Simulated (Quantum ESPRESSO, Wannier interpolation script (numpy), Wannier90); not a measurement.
# 1T CrI2 monolayer: intrinsic Hall effects, part 2 of 3

How large a transverse current does the Berry curvature of 1T CrI2 monolayer drive, and how does it follow the filling?

Quantum ESPRESSO and Wannier90; PBE with U = 3.5 eV on Cr, plane waves, spinors with spin–orbit coupling; Wannier interpolation.

So far. Step 3 (Relaxation): Over 13 geometries the lattice constant goes from 4.098 to 4.153 Å and the thickness between the outer atoms from 3.36 to 3.31 Å; the total force ends at 4.0e-4 eV/Å. Step 4 (The state with spin–orbit coupling): The run ends ferromagnetic, in the typed pattern.

### 8. Wannier90

Level of this step: PBE+U plane-wave DFT on spinors with spin-orbit coupling, PseudoDojo norm-conserving fully relativistic potentials; Wannier functions (Wannier90).

The subspace is chosen for smoothness across the zone with the frozen states kept; with no localisation steps the functions are the projections of the trial orbitals on that subspace.

Input file w.win:

```
num_wann = 28
num_bands = 94
exclude_bands = 1-8
dis_win_max = 15.88
dis_froz_max = 2.45
dis_num_iter = 100
dis_conv_tol = 1e-7
dis_mix_ratio = 0.8
num_iter = 0
conv_tol = 1e-6
conv_window = 4
num_print_cycles = 50
guiding_centres = true
spinors = true
spn_formatted = true
write_u_matrices = true
begin projections
f=-0.000000,-0.000000,0.500000:s;d
f=0.333333,0.666667,0.602169:s;p
f=0.666667,0.333333,0.397831:s;p
end projections
begin unit_cell_cart
ang
 4.15314350 0.00000000 0.00000000
 -2.07657175 3.59672777 0.00000000
 0.00000000 0.00000000 16.21000000
end unit_cell_cart
begin atoms_frac
Cr -0.00000000 -0.00000000 0.50000000
I 0.33333333 0.66666667 0.60216888
I 0.66666667 0.33333333 0.39783113
end atoms_frac
mp_grid = 4 4 1
begin kpoints
 0.0000000000 0.0000000000 0.0000000000
 0.0000000000 0.2500000000 0.0000000000
 0.0000000000 0.5000000000 0.0000000000
 ... (the rest of the uniform mesh)
end kpoints
```

Run with:

```sh
OMP_NUM_THREADS=1 mpirun -n 4 wannier90.x w > wannier90.out
```

The program printed:

```text
[excerpt: banners, tables of k-points and intermediate centres left out]
                                    SYSTEM
                                    ------
                              Lattice Vectors (Ang)
                    a_1     4.153143   0.000000   0.000000
                    a_2    -2.076572   3.596728   0.000000
                    a_3     0.000000   0.000000  16.210000
                   Unit Cell Volume:     242.14055  (Ang^3)
                        Reciprocal-Space Vectors (Ang^-1)
                    b_1     1.512875   0.873459  -0.000000
                    b_2     0.000000   1.746917   0.000000
                    b_3     0.000000  -0.000000   0.387612
 *----------------------------------------------------------------------------*
 |   Site       Fractional Coordinate          Cartesian Coordinate (Ang)     |
 +----------------------------------------------------------------------------+
 | cr   1   0.00000   0.00000   0.50000   |    0.00000   0.00000   8.10500    |
 | i    1   0.33333   0.66667   0.60217   |   -0.00000   2.39782   9.76116    |
 | i    2   0.66667   0.33333   0.39783   |    2.07657   1.19891   6.44884    |
 *----------------------------------------------------------------------------*
                                ------------
                                K-POINT GRID
                                ------------
             Grid size =  4 x  4 x  1      Total points =   16
 *---------------------------------- MAIN ------------------------------------*
 |  Number of Wannier Functions               :                28             |
 |  Number of Objective Wannier Functions     :                28             |
[... cut ...]
 | Iter  Delta Spread     RMS Gradient      Spread (Ang^2)            |<-- CONV
 +--------------------------------------------------------------------+<-- CONV
 Initial State
      0     0.448E+02     0.0000000000       44.7748402903             <-- CONV
 Final State
  WF centre and spread    1  (  0.000000, -0.000000,  8.105005 )     3.26044808
  WF centre and spread    2  ( -0.000000,  0.000000,  8.106544 )     2.81685540
  WF centre and spread    3  ( -0.000000,  0.000000,  8.105000 )     0.76280259
  WF centre and spread    4  ( -0.000000,  0.000000,  8.105018 )     0.81662724
  WF centre and spread    5  (  0.000000,  0.000000,  8.105000 )     0.73989651
  WF centre and spread    6  ( -0.000000,  0.000001,  8.105028 )     0.78227482
  WF centre and spread    7  (  0.000000, -0.000000,  8.105000 )     0.73989604
  WF centre and spread    8  (  0.000000, -0.000001,  8.105028 )     0.78227569
  WF centre and spread    9  ( -0.000000,  0.000000,  8.105000 )     0.75266420
  WF centre and spread   10  ( -0.000000,  0.000008,  8.104990 )     0.82213374
  WF centre and spread   11  (  0.000000, -0.000000,  8.105000 )     0.75266421
  WF centre and spread   12  ( -0.000000, -0.000008,  8.104990 )     0.82213398
  WF centre and spread   13  ( -0.000019,  2.397830,  9.752643 )     1.29180882
  WF centre and spread   14  ( -0.000019,  2.397830,  9.753657 )     1.27798481
  WF centre and spread   15  ( -0.000000,  2.397819,  9.714742 )     2.25737432
  WF centre and spread   16  (  0.000000,  2.397818,  9.683604 )     2.08807031
  WF centre and spread   17  (  0.000020,  2.405755,  9.699846 )     2.21496486
  WF centre and spread   18  (  0.000019,  2.387760,  9.683043 )     2.05797244
  WF centre and spread   19  ( -0.000000,  2.389524,  9.699844 )     2.21500852
  WF centre and spread   20  ( -0.000000,  2.408305,  9.683042 )     2.05801888
  WF centre and spread   21  (  2.076591,  1.198898,  6.457357 )     1.29180938
  WF centre and spread   22  (  2.076591,  1.198898,  6.456357 )     1.27816291
  WF centre and spread   23  (  2.076572,  1.198909,  6.495260 )     2.25737971
  WF centre and spread   24  (  2.076572,  1.198909,  6.526447 )     2.08834035
  WF centre and spread   25  (  2.076552,  1.190972,  6.510156 )     2.21496816
  WF centre and spread   26  (  2.076552,  1.208768,  6.527124 )     2.05862301
  WF centre and spread   27  (  2.076572,  1.207204,  6.510157 )     2.21501181
  WF centre and spread   28  (  2.076572,  1.188631,  6.527125 )     2.05866946
  Sum of centres and spreads ( 16.612573, 28.773831,226.942007 )    44.77484025
         Spreads (Ang^2)       Omega I      =    33.221380797
        ================       Omega D      =     0.027205542
                               Omega OD     =    11.526253951
    Final Spread (Ang^2)       Omega Total  =    44.774840290
 Writing checkpoint file w.chk... done
 *---------------------------------------------------------------------------*
 |                               PLOTTING                                    |
 *---------------------------------------------------------------------------*
 All done: wannier90 exiting
```

Numbers from this step:

```
gauge-invariant spread : 33.22 Å²
diagonal spread        : 0.02721 Å²
off-diagonal spread    : 11.53 Å²
total spread           : 44.77 Å²
```

### 9. Check of the interpolation

Before any sum the model is held against the path.

Input file w.win:

```
(the same file with)
geninterp = true
```

Run with:

```sh
OMP_NUM_THREADS=1 postw90.x w > geninterp.out
```

The program printed:

```text
[excerpt: banners, tables of k-points and intermediate centres left out]
                                    SYSTEM
                                    ------
                              Lattice Vectors (Ang)
                    a_1     4.153143   0.000000   0.000000
                    a_2    -2.076572   3.596728   0.000000
                    a_3     0.000000   0.000000  16.210000
                   Unit Cell Volume:     242.14055  (Ang^3)
                        Reciprocal-Space Vectors (Ang^-1)
                    b_1     1.512875   0.873459  -0.000000
                    b_2     0.000000   1.746917   0.000000
                    b_3     0.000000  -0.000000   0.387612
 *----------------------------------------------------------------------------*
 |   Site       Fractional Coordinate          Cartesian Coordinate (Ang)     |
 +----------------------------------------------------------------------------+
 | cr   1   0.00000   0.00000   0.50000   |    0.00000   0.00000   8.10500    |
 | i    1   0.33333   0.66667   0.60217   |   -0.00000   2.39782   9.76116    |
 | i    2   0.66667   0.33333   0.39783   |    2.07657   1.19891   6.44884    |
 *----------------------------------------------------------------------------*
 *-------------------------------- POSTW90 -----------------------------------*
 |  Number of Wannier Functions               :                28             |
 |  Number of electrons per state             :                 1             |
 |  Scissor shift applied to conduction bands :             0.000             |
 |  Number of valence bands                   :       not defined             |
 |  Fermi energy (eV)                         :             0.000             |
 |  Output verbosity (1=low, 5=high)          :                 1             |
[... cut ...]
 *----------------------------------------------------------------------------*
 *----------------------------------------------------------------------------*
 *------------------------Generic Band Interpolation--------------------------*
 |  Compute Properties at given k-points      :                 T             |
 |  Calculate band gradients                  :                 F             |
 |  Write data into a single file             :                 T             |
 *----------------------------------------------------------------------------*
 *---------------------------------- K-MESH ----------------------------------*
 +----------------------------------------------------------------------------+
 |                    Distance to Nearest-Neighbour Shells                    |
 |                    ------------------------------------                    |
 |          Shell             Distance (Ang^-1)          Multiplicity         |
 |          -----             -----------------          ------------         |
 +----------------------------------------------------------------------------+
 | The b-vectors are chosen automatically                                     |
 | The following shells are used:                       1,  2                 |
 +----------------------------------------------------------------------------+
 |                        Shell   # Nearest-Neighbours                        |
 |                        -----   --------------------                        |
 |                          1               2                                 |
 |                          2               6                                 |
 +----------------------------------------------------------------------------+
 | Completeness relation is fully satisfied [Eq. (B1), PRB 56, 12847 (1997)]  |
 +----------------------------------------------------------------------------+
 |                  b_k Vectors (Ang^-1) and Weights (Ang^2)                  |
 |                  ----------------------------------------                  |
 |            No.         b_k(x)      b_k(y)      b_k(z)        w_b           |
 |            ---        --------------------------------     --------        |
 +----------------------------------------------------------------------------+
 |                           b_k Directions (Ang^-1)                          |
 |                           -----------------------                          |
 |            No.           x           y           z                         |
 |            ---        --------------------------------                     |
 +----------------------------------------------------------------------------+
 Reading restart information from file w.chk :
 written on   at 01:57:45 ... done
 *---------------------------------------------------------------------------*
 |                      Generic Band Interpolation routines                  |
 *---------------------------------------------------------------------------*
 |                                All done.                                  |
 *---------------------------------------------------------------------------*
 *===========================================================================*
 *===========================================================================*
 All done: postw90 exiting
```

Wannier model against the run's bands. Electronic bands along the path, in eV, zero at the Fermi level; # counts the bands kept:

```csv
point,#13,#14,#15,#16,#17,#18,#19,#20
Γ,-1.42,-1.07,-1.00,0.15,0.26,2.95,4.20,4.23
halfway,-1.84,-1.64,-1.55,-0.63,0.22,3.98,4.40,4.46
M,-2.28,-2.28,-2.09,-0.44,0.38,2.81,2.97,4.33
halfway,-2.45,-2.19,-2.11,-0.66,0.23,3.68,3.79,4.33
K,-2.34,-2.21,-2.17,-0.77,0.15,4.34,4.37,4.45
halfway,-1.97,-1.91,-1.50,-0.69,0.13,4.21,4.33,4.38
Γ,-1.42,-1.07,-1.00,0.15,0.26,2.95,4.20,4.23
```

The same for DFT:

```csv
point,#13,#14,#15,#16,#17,#18,#19,#20
Γ,-1.42,-1.07,-1.00,0.15,0.26,2.95,3.36,3.67
M,-2.28,-2.28,-2.09,-0.44,0.38,2.81,2.97,3.61
K,-2.30,-2.23,-2.17,-0.80,0.12,3.61,3.82,4.02
Γ,-1.42,-1.07,-1.00,0.15,0.26,2.95,3.36,3.67
```

Numbers from this step:

- miss along the path near the Fermi energy, r.m.s.: 0.0181 eV
- miss along the path near the Fermi energy, largest: 0.0751 eV

### 10. Hall conductivity by postw90

postw90 sums the same curvature point by point at zero temperature, here on a coarse mesh as a check of size and sign.

Input file w.win:

```
(the same file with)
berry = true
berry_task = ahc
berry_kmesh = 44 44 1
berry_curv_adpt_kmesh = 3
berry_curv_adpt_kmesh_thresh = 200
fermi_energy_min = -1.5536
fermi_energy_max = 0.4464
fermi_energy_step = 0.1
```

Run with:

```sh
OMP_NUM_THREADS=1 mpirun -n 4 postw90.x w > ahc.out
```

The program printed:

```text
[excerpt: banners, tables of k-points and intermediate centres left out]
                                    SYSTEM
                                    ------
                              Lattice Vectors (Ang)
                    a_1     4.153143   0.000000   0.000000
                    a_2    -2.076572   3.596728   0.000000
                    a_3     0.000000   0.000000  16.210000
                   Unit Cell Volume:     242.14055  (Ang^3)
                        Reciprocal-Space Vectors (Ang^-1)
                    b_1     1.512875   0.873459  -0.000000
                    b_2     0.000000   1.746917   0.000000
                    b_3     0.000000  -0.000000   0.387612
 *----------------------------------------------------------------------------*
 |   Site       Fractional Coordinate          Cartesian Coordinate (Ang)     |
 +----------------------------------------------------------------------------+
 | cr   1   0.00000   0.00000   0.50000   |    0.00000   0.00000   8.10500    |
 | i    1   0.33333   0.66667   0.60217   |   -0.00000   2.39782   9.76116    |
 | i    2   0.66667   0.33333   0.39783   |    2.07657   1.19891   6.44884    |
 *----------------------------------------------------------------------------*
 *-------------------------------- POSTW90 -----------------------------------*
 |  Number of Wannier Functions               :                28             |
 |  Number of electrons per state             :                 1             |
 |  Scissor shift applied to conduction bands :             0.000             |
 |  Number of valence bands                   :       not defined             |
 |  Fermi energy     :      21 steps from   -1.554 to    0.446 eV             |
 |  Output verbosity (1=low, 5=high)          :                 1             |
[... cut ...]
 ==========     0.0768    -0.6814   -39.8449
 Fermi energy (ev):   -0.5536
  Points triggering refinement:    0( 0.00%)
 AHC (S/cm)       x          y          z
 ==========     0.0334    -0.2452   -27.3836
 Fermi energy (ev):   -0.4536
  Points triggering refinement:    0( 0.00%)
 AHC (S/cm)       x          y          z
 ==========     0.0049    -0.0957    -7.9993
 Fermi energy (ev):   -0.3536
  Points triggering refinement:    0( 0.00%)
 AHC (S/cm)       x          y          z
 ==========     1.2150     1.2042    60.7613
 Fermi energy (ev):   -0.2536
  Points triggering refinement:    0( 0.00%)
 AHC (S/cm)       x          y          z
 ==========    -0.1768    -0.2292     5.6304
 Fermi energy (ev):   -0.1536
  Points triggering refinement:    0( 0.00%)
 AHC (S/cm)       x          y          z
 ==========    -0.0000    -0.0000     0.0000
 Fermi energy (ev):   -0.0536
  Points triggering refinement:    0( 0.00%)
 AHC (S/cm)       x          y          z
 ==========    -0.0000    -0.0000     0.0000
 Fermi energy (ev):    0.0464
  Points triggering refinement:    0( 0.00%)
 AHC (S/cm)       x          y          z
 ==========    -0.0000    -0.0000     0.0000
 Fermi energy (ev):    0.1464
  Points triggering refinement:    0( 0.00%)
 AHC (S/cm)       x          y          z
 ==========    -0.0000    -0.0000     0.0000
 Fermi energy (ev):    0.2464
  Points triggering refinement:    0( 0.00%)
 AHC (S/cm)       x          y          z
 ==========    -0.0000    -0.0000     0.0000
 Fermi energy (ev):    0.3464
  Points triggering refinement:    0( 0.00%)
 AHC (S/cm)       x          y          z
 ==========    -0.0000    -0.0000     0.0000
 Fermi energy (ev):    0.4464
  Points triggering refinement:    0( 0.00%)
 AHC (S/cm)       x          y          z
 ==========    -0.0000    -0.0000     0.0000
 *===========================================================================*
 *===========================================================================*
 All done: postw90 exiting
```

T = 0 K, mesh [44, 44, 1]. Table of anomalous Hall conductivity, xy by shift of the Fermi energy, zero at the Fermi energy typed for the model:

```csv
shift of the Fermi energy (eV),"anomalous Hall conductivity, xy (e²/h)"
-1.000,0
-0.900,0
-0.800,0
-0.700,-0.021
-0.600,-0.087
-0.500,-0.122
-0.400,-0.165
-0.300,-0.185
-0.200,-0.186
-0.100,-0.167
0.000,-0.115
0.100,-0.033
0.200,0.254
0.300,0.023
0.400,0
0.500,0
0.600,0
0.700,0
0.800,0
0.900,0
1.000,0
```

The scan is centred on the Fermi energy typed for the model. At zero temperature and on this coarse mesh it is a rough check: at zero shift it gives -0.115 against -0.020 from the script's dense sum, whose Fermi energy is moved by +103 meV.

(Part 2 of 3 ends here.)

[Logs and program files are shortened in this print: banners, set-up blocks, solver, clock and traceback lines can be left out without a mark of their own.]

[Logs are printed without paths, hosts, clocks, repeated set-up lines and the standing remarks that a program may print on its own settings, such as how far it seeks lower states.]

[Hosts, paths, dates, database ids (printed as entryN), source tags and the programs' standing remarks are cut or masked in the printed files.]

[Where a cell is said to come from a database of computed structures, the database is the Materials Project.]

[Lattice constants of own cells that a recipe calls measured were typed without a cited source.]

[This study's Quantum ESPRESSO runs used version 7.5.]
